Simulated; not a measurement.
## Quasiparticle gap of TeWSe (2H monolayer (Janus))

Aim: the quasiparticle gap of TeWSe (2H monolayer (Janus)), starting from HSE06.

Program: the unnamed code. Level of theory: HSE06, then G0W0 on it, plane waves, PAW. Results are calculated unless marked as measured.

## 1. Starting point

The cell holds 3 atoms: 1 W, 1 Se and 1 Te. Cell: a = 3.381 Å, b = 3.381 Å, c = 30.200 Å, α = 90.0°, β = 90.0°, γ = 120.0°. Vacuum lies along c.

The structure was relaxed with PBEsol. The runs that relaxed it are not among those shown. Spin-orbit coupling is left out unless a step names it. The Coulomb interaction is cut off across the vacuum.

The logs state that the PAW files were generated under PBE.

## 2. HSE06 levels on the mesh and at listed points

HSE06 mixes in a quarter of exact exchange at short range.

This step: DFT, HSE06, plane waves, PAW; PAW set soft_1.

The input, input.yaml:

```yaml
crystal:
  lattice:
    - [3.3814410947, 0.0, 0.0]
    - [-1.6907205473, 2.9284138894, 0.0]
    - [0.0, 0.0, 30.2]
  atoms:
    - { symbol: W, position: [0.3333333333, 0.6666666667, 0.5041438532] }
    - { symbol: Se, position: [0.6666666667, 0.3333333333, 0.5577226774] }
    - { symbol: Te, position: [0.6666666667, 0.3333333333, 0.4422773226] }
  periodic: [true, true, false]
kpoints:
  mp_grid: { grid: [6, 6, 1] }
  band_path:
    path:
      - [0.0, 0.0, 0.0]
      - [0.5, 0.0, 0.0]
      - [0.3333333333, 0.3333333333, 0.0]
      - [0.2, 0.2, 0.0]
    npoints: 1
hamiltonian:
  xc: hse06
  pseudopotentials: { kind: paw, paw: { folder: soft_1 } }
scf:
  occupations: { method: fixed }
  n_extra_bands: 5
  convergence: { dr2_threshold: 1.0e-10 }
output:
  eigenvalues: true
  write_density: true
  write_potential: true
  elf: true
  volumetric_format: npy
```

On the command line:

```
$ dft run input.yaml --threads 4 --pin off --max-ram 17510MiB --backend cpu --events-out ev --progress --plain --runs-dir out
```

Numbers of over 12 decimals in the logs are rounded to 6 here.

Log:

```text
scf.n_extra_bands = 5 over 23 filled bands (N_el = 46.0): the run solves 28 bands
Engine: dft, aarch64-unknown-linux-gnu
Pseudopotentials: kind: paw
Pseudopotential: W, paw, valence charge 14, recommended cutoff 420 eV (normal), soft_1/W.paw
Pseudopotential: Se, paw, valence charge 16, recommended cutoff 420 eV (normal), soft_1/Se.paw
Pseudopotential: Te, paw, valence charge 16, recommended cutoff 420 eV (normal), soft_1/Te.paw
Functional definition: HSE06
  parameter a = 0.25
  parameter omega = 0.11/bohr
  exchange = pbe_x - a*pbe_x_sr(omega) + a*exact_x_sr(omega)
  correlation = pbe_c
davidson cushion auto → on  (no smearing: the cushion is to keep the highest requested band from converging to the state above it; pin scf.eigensolver.cushion to override)
Crystal: 3 atoms, lattice volume = 299.048 Å³
Basis set: ecut = 420 eV, 5885 PW (Γ)
Bands: 28, of which v1, the nominal top of the filled ones, is band 23 counted from 1 (22 counted from 0)
Symmetry: 6 space group operations
Space group: P3m1 (ITA 156), of the structure as read, at distance tolerance 6.7e-5 Å
k-points: 7 of 36 (time reversal used)
Non-local potential: W, projectors of the file, l = 0: 3, l = 1: 2, l = 2: 2, l = 3: 1
Non-local potential: Se, projectors of the file, l = 0: 2, l = 1: 2, l = 2: 3, l = 3: 1
Non-local potential: Te, projectors of the file, l = 0: 2, l = 1: 2, l = 2: 2, l = 3: 1
PAW form: soft (Blöchl's): semilocal exchange-correlation on the pseudo side does not see the compensation charge
PAW frozen core: W, regenerated for the run's functional, and the local potential with it (the file was generated under x = pbe(κ = 0.804, μ = 0.219515), c = pbe(β = 0.066725))
PAW frozen core: Se, regenerated for the run's functional, and the local potential with it (the file was generated under x = pbe(κ = 0.804, μ = 0.219515), c = pbe(β = 0.066725))
PAW frozen core: Te, regenerated for the run's functional, and the local potential with it (the file was generated under x = pbe(κ = 0.804, μ = 0.219515), c = pbe(β = 0.066725))
PAW one-centre angular grid: W, 590 points (default); XC on 64 Gauss nodes
PAW one-centre angular grid: Se, 590 points (default); XC on 64 Gauss nodes
PAW one-centre angular grid: Te, 590 points (default); XC on 64 Gauss nodes
Initial density: superposition of atomic densities (neutral atoms: chi_scale 0, normalization atom)
Initial wavefunctions: pseudopotential atomic-orbital guess
Functional: x = pbe(κ = 0.804, μ = 0.219515), c = pbe(β = 0.066725), warm-up for x = pbe(κ = 0.804, μ = 0.219515) + 0.25 (exact − pbe) at short range (hse, ω = 0.207870 Å⁻¹), c = pbe(β = 0.066725); HSE06 as pw.x's `hse` composes it (authors' and Libxc's form: `xc: wpbeh`)
iter 1 solved again at ethr=4.30e-3 eV; its pass at ethr=1.00e-1 eV (dr2=1.98e0 eV) is discarded
SCF iter   1: F=—  HF=-22836.251862 eV  |F-HF|=—  |Δ(HF+E_count)|=         —  Δρ=1.51e-2  dr2=2.15e0  ethr=4.30e-3  ⟨swp⟩=4.7  Hψ=1073  notcnv=0
preconditioner: auto → none  [insulator: Δε(μ)=1.337 eV  Ē_g=8.477 eV  n_scr=18 (ndim 8)  ℏωp=9.1 eV  f_vac=0.748]
SCF iter   2: F=—  HF=-22837.973446 eV  |F-HF|=—  |Δ(HF+E_count)|=    1.72e0  Δρ=2.30e-2  dr2=2.50e1  ethr=4.30e-3  ⟨swp⟩=7.7  Hψ=649  notcnv=0  defer=4  recentre
SCF iter   3: F=—  HF=-22836.080679 eV  |F-HF|=—  |Δ(HF+E_count)|=    1.89e0  Δρ=1.15e-2  dr2=1.71e0  ethr=4.30e-3  ⟨swp⟩=4.9  Hψ=563  notcnv=0
SCF iter   4: F=—  HF=-22835.904416 eV  |F-HF|=—  |Δ(HF+E_count)|=   1.76e-1  Δρ=7.18e-3  dr2=1.91e-1  ethr=3.73e-3  ⟨swp⟩=2.6  Hψ=442  notcnv=0
SCF iter   5: F=—  HF=-22835.877537 eV  |F-HF|=—  |Δ(HF+E_count)|=   2.69e-2  Δρ=2.66e-3  dr2=2.10e-2  ethr=4.16e-4  ⟨swp⟩=4.0  Hψ=530  notcnv=0
SCF iter   6: F=—  HF=-22835.877328 eV  |F-HF|=—  |Δ(HF+E_count)|=   2.09e-4  Δρ=1.64e-3  dr2=1.47e-2  ethr=4.56e-5  ⟨swp⟩=4.0  Hψ=638  notcnv=0
SCF iter   7: F=—  HF=-22835.874357 eV  |F-HF|=—  |Δ(HF+E_count)|=   2.97e-3  Δρ=6.52e-4  dr2=2.55e-3  ethr=3.20e-5  ⟨swp⟩=3.0  Hψ=460  notcnv=0
iter 8 solved again at ethr=1.16e-7 eV; its pass at ethr=5.55e-6 eV (dr2=5.35e-5 eV) is discarded
SCF iter   8: F=-22835.873933 eV  HF=-22835.873964 eV  |F-HF|=3.04e-5  |Δ(HF+E_count)|=   3.94e-4  Δρ=1.26e-4  dr2=5.16e-5  ethr=1.16e-7  ⟨swp⟩=4.3  Hψ=1077  notcnv=0
SCF 1 stopped early in 8 iterations: F = -22835.873933 eV  dr2 = 5.16e-5
  greatest PAW one-centre occupation: 1.000 electrons in one spin orbital (limit 2), on the Se atom at site 1 (counted from 0), in its partial waves of l = 2
Initial density: handed on by an earlier stage of this run
Initial wavefunctions: those handed on with the density
Functional: x = pbe(κ = 0.804, μ = 0.219515) + 0.25 (exact − pbe) at short range (hse, ω = 0.207870 Å⁻¹), c = pbe(β = 0.066725); HSE06 as pw.x's `hse` composes it (authors' and Libxc's form: `xc: wpbeh`)
Exchange kernel: α = 0.2500, screened, ω = 0.2079 Å⁻¹, Wigner–Seitz truncation, v(0) = 1045.6313 eV·Å³, q-mesh 6×6×1, nearest image of the exchange supercell L = 20.29 Å, pair-density grid 18×18×128, without the augmentation charges, whose exchange is taken in its separable form by FFT convolution over the k-point mesh (sized by the pseudopotential files, 20×20×216 at the most), smooth part of the exact exchange by density-matrix convolution
Frozen-core exchange: fock
[...]
preconditioner: auto → none  [insulator: Δε(μ)=1.955 eV  Ē_g=9.495 eV  n_scr=18 (ndim 8)  ℏωp=9.1 eV  f_vac=0.754]
[...]
SCF 2 stopped early in 6 iterations: F = -22842.731208 eV  dr2 = 6.50e-6
hybrid outer 1: dexx = +8.952e-3 eV, tail = 8.39e-5 eV
Exchange kernel: α = 0.2500, screened, ω = 0.2079 Å⁻¹, Wigner–Seitz truncation, v(0) = 1045.6313 eV·Å³, q-mesh 6×6×1, nearest image of the exchange supercell L = 20.29 Å, pair-density grid 18×18×128, without the augmentation charges, whose exchange is taken in its separable form by FFT convolution over the k-point mesh (sized by the pseudopotential files, 20×20×216 at the most), smooth part of the exact exchange by density-matrix convolution
Frozen-core exchange: fock
SCF iter   1: F=—  HF=-22842.731390 eV  |F-HF|=—  |Δ(HF+E_count)|=         —  Δρ=2.73e-5  dr2=2.42e-6  ethr=9.12e-7  ⟨swp⟩=3.6  Hψ=452  notcnv=0
preconditioner: auto → none  [insulator: Δε(μ)=1.964 eV  Ē_g=9.456 eV  n_scr=18 (ndim 8)  ℏωp=9.1 eV  f_vac=0.754]
SCF iter   2: F=—  HF=-22842.731391 eV  |F-HF|=—  |Δ(HF+E_count)|=   8.79e-7  Δρ=1.37e-5  dr2=5.23e-7  ethr=3.64e-9  ⟨swp⟩=5.0  Hψ=699  notcnv=0
SCF iter   3: F=—  HF=-22842.731391 eV  |F-HF|=—  |Δ(HF+E_count)|=   3.83e-7  Δρ=5.61e-6  dr2=1.02e-7  ethr=9.94e-10  ⟨swp⟩=4.9  Hψ=566  notcnv=0  defer=1
iter 4 solved again at ethr=9.62e-12 eV; its pass at ethr=1.96e-10 eV (dr2=4.42e-9 eV) is discarded
SCF iter   4: F=—  HF=-22842.731391 eV  |F-HF|=—  |Δ(HF+E_count)|=   1.98e-8  Δρ=1.20e-6  dr2=6.13e-9  ethr=9.62e-12  ⟨swp⟩=3.9  Hψ=980  notcnv=0  defer=1
SCF iter   5: F=—  HF=-22842.731391 eV  |F-HF|=—  |Δ(HF+E_count)|=   1.30e-8  Δρ=5.64e-7  dr2=6.49e-9  ethr=9.54e-12  ⟨swp⟩=6.1  Hψ=620  notcnv=0  defer=2
SCF iter   6: F=—  HF=-22842.731391 eV  |F-HF|=—  |Δ(HF+E_count)|=   1.21e-9  Δρ=1.73e-7  dr2=4.55e-10  ethr=9.54e-12  ⟨swp⟩=4.0  Hψ=517  notcnv=0  defer=1
SCF iter   7: F=—  HF=-22842.731391 eV  |F-HF|=—  |Δ(HF+E_count)|=  2.91e-11  Δρ=7.04e-8  dr2=1.53e-10  ethr=1.33e-12 (applied; sched 1.00e-12)  ⟨swp⟩=3.4  Hψ=484  notcnv=0
SCF iter   8: F=—  HF=-22842.731391 eV  |F-HF|=—  |Δ(HF+E_count)|=  3.17e-10  Δρ=1.14e-7  dr2=1.32e-10  ethr=1.46e-12 (applied; sched 1.00e-12)  ⟨swp⟩=7.0  Hψ=521  notcnv=0
SCF iter   9: F=-22842.731391 eV  HF=-22842.731391 eV  |F-HF|=9.46e-11  |Δ(HF+E_count)|=  1.46e-11  Δρ=3.15e-8  dr2=1.53e-11  ethr=1.16e-12 (applied; sched 1.00e-12)  ⟨swp⟩=2.4  Hψ=437  notcnv=0
SCF 3 converged in 9 iterations: F = -22842.731391 eV  dr2 = 1.53e-11
hybrid outer 2: dexx = +7.813e-7 eV, tail = 2.87e-8 eV, Δε = 4.12e-3 eV (about 1.31e-4 eV left of the loop's levels)
NSCF: frozen V_eff on 4 k-points
WARN: The output density's exchange-correlation potential varies sharply where the density is thin. Do not read a vacuum level from v_tot or v_xc, or from such a field of the output density. On a cell that repeats whose density bears no net charge and no dipole along the vacuum's axis use v_es (v_loc + v_h of the components); under efield.dipole_correction with no amplitude use v_es + v_field, which holds any externa [...]
hybrid SCF converged: 2 outer / 15 inner (+8 warm-up), last move |dexx| = 7.81e-7 eV, tail = 2.87e-8 eV
Stability not checked: this state was not tested for a lower state beside it, because the functional holds exact exchange (a hybrid, or Hartree-Fock), whose exchange loop this test does not read (fock_operator; see scf.lower_state_search)
Free energy (F): -22842.731391 eV
Frozen-core exchange: fock
Harris-Foulkes:  -22842.731391 eV  (|F-HF|=9.46e-11)
Internal energy: -22842.731391 eV  (E = F + TS)
E sigma→0 (E₀):  -22842.731391 eV
Fermi energy:    -5.264229 eV
--- Per-component energies (eV) ---
  E_band       = -1645.394827
  E_kinetic    = 704.469545
  E_local      = -116413.037860  (includes V_loc(G=0)·N_el)
  E_nonlocal   = -313.931850
  E_hartree    = 57829.371818
  E_xc         = -380.603319
  E_vxc        = -338.734853  (∫ρ·V_xc dr)
  E_exx        = -154.249324  (= α·E_x^exact, valence–valence)
  E_paw        = -15324.849795  (= ΣΔE_a)
  E_vpaw       = -634.405075  (= ΣTr[D̂ρ^β])
  E_aug_tail   = -0.000125  (compensation charges beyond the density's cutoff)
  E_ewald      = 51214.274528
  E_core_change = -4.175009  (= ΣΔE_core)
  E_smearing   = -0.000000  (= −TS)
  E_closure    = 0.000000  (closes the sum)
  Σ components = -22842.731391   (vs F -22842.731391, Δ=-7.28e-12)
--- Band table (eV; the first three rows and the last of 7) ---
  k-point 0: bands = [... 19 lower, -7.8190, -6.1988, -6.1988, -5.5903, -1.6493, -1.6493, -0.9099, -0.7819, ... 1 higher]
  k-point 1: bands = [... 19 lower, -7.6337, -6.7442, -6.5882, -5.7829, -2.5423, -2.0186, -1.8144, -0.7760, ... 1 higher]
  k-point 2: bands = [... 19 lower, -8.0848, -7.4613, -6.5415, -6.2254, -2.9127, -2.4485, -1.3601, -0.2672, ... 1 higher]
  k-point 6: bands = [... 19 lower, -9.1923, -9.0314, -7.6902, -5.2642, -3.2999, -2.2555, -1.2037, 0.2886, ... 1 higher]
  the weakly bound empty levels are not read free of the cell's end (exact_exchange)
```

Wall time 80 s (4 threads of Arm Neoverse V1, shared host); peak memory 4.4 GiB.

Reading the cycles: dr2 is the Hartree energy of the density residual (eV), the measure of convergence; HF is the Harris–Foulkes estimate of the energy, which meets the free energy F at convergence.

This step gave:

| Item | Value |
| --- | --- |
| gap | 1.959 eV |
| valence top at | K |
| conduction bottom at | k = (0.200, 0.200, 0.000) |
| least direct gap | 1.964 eV |
| cell height | 30.20 Å |
| thickness between outer atoms | 3.486 Å |
| ionisation potential (top face) | 5.647 eV |
| electron affinity (top face) | 3.688 eV |
| exact-exchange fraction | 0.25 |

Over mesh and listed points the gap is 1.959 eV, from k = (0.333, 0.333, 0.000) to k = (0.200, 0.200, 0.000). The least direct gap found is 1.964 eV, at k = (0.333, 0.333, 0.000). On the 6×6×1 mesh alone the same run gives 1.964 eV, so that mesh misses an edge of HSE06: 1.964 − 1.959 = +0.005 eV. The program's warnings for this run: xc potential rough in thin density.

ELF in the ca plane at fractional y = 0.333, with atoms of Se and Te within 0.2 Å of it. It is the smooth field of the valence electrons, not physical close to the nuclei.

Ten even steps from '0' (0.00) to '9' (0.90), each cell a mean:
```
00000000000002478764456422478888864100000000
00000000000024799741135422576579997410000000
00000000000025899620014422563159998520000000
00000000000025899620024422574369997420000000
00000000000013689753346422577789985310000000
00000000000001246765565322367777642000000000
00000000000000012334443222224432100000000000
00000000000000000123332123112211000000000000
00000000000000124555554222246655320000000000
```
Columns run along c (16.0 Å, from fractional 0.21 to 0.74 of the cell), rows up along a (3.4 Å). Atoms in or near the plane, at fractional coordinates: Se at (0.56, 0.67), Te at (0.44, 0.67).

Electrostatic potential energy in the ca plane at fractional y = 0.333, with atoms of Se and Te within 0.2 Å of it. With pseudopotentials it is smooth inside the atoms' cores, unlike the true potential.

Values in eV, 5 rows by 16 columns, each cell a mean:
```
  0   0   0   0   0  -1 -17 -25  -9  -8 -18 -11   0   0   0   0
  0   0   0   0   0  -2 -19 -10 -13  -9  -8 -13   0   0   0   0
  0   0   0   0   0  -1 -18 -25 -10  -8 -18 -12   0   0   0   0
  0   0   0   0   0  -1  -4  -8 -11 -13  -5  -2   0   0   0   0
  0   0   0   0   0  -1  -4  -7 -11 -13  -5  -2   0   0   0   0
```
Columns run along c (16.0 Å, from fractional 0.21 to 0.74 of the cell; values clipped at the 3rd and 97th percentile), rows up along a (3.4 Å). Atoms in or near the plane, at fractional coordinates: Se at (0.56, 0.67), Te at (0.44, 0.67).

[end of part 1 of 2]

[Paths, hosts, dates, memory and timing lines, banners, echoed tables and standing remarks are left out of the program output.]

[Logs are printed without paths, hosts, clocks, repeated set-up lines and the standing remarks that a program may print on its own settings, such as how far it seeks lower states.]

[Runs of the session that timed out or met a known fault of the program may be left out.]

[Cells called generated may have been cut or substituted from an entry of the Crystallography Open Database or the Materials Project.]

[Hosts, paths, dates, database ids (printed as entryN), source tags and the programs' standing remarks are cut or masked in the printed files.]
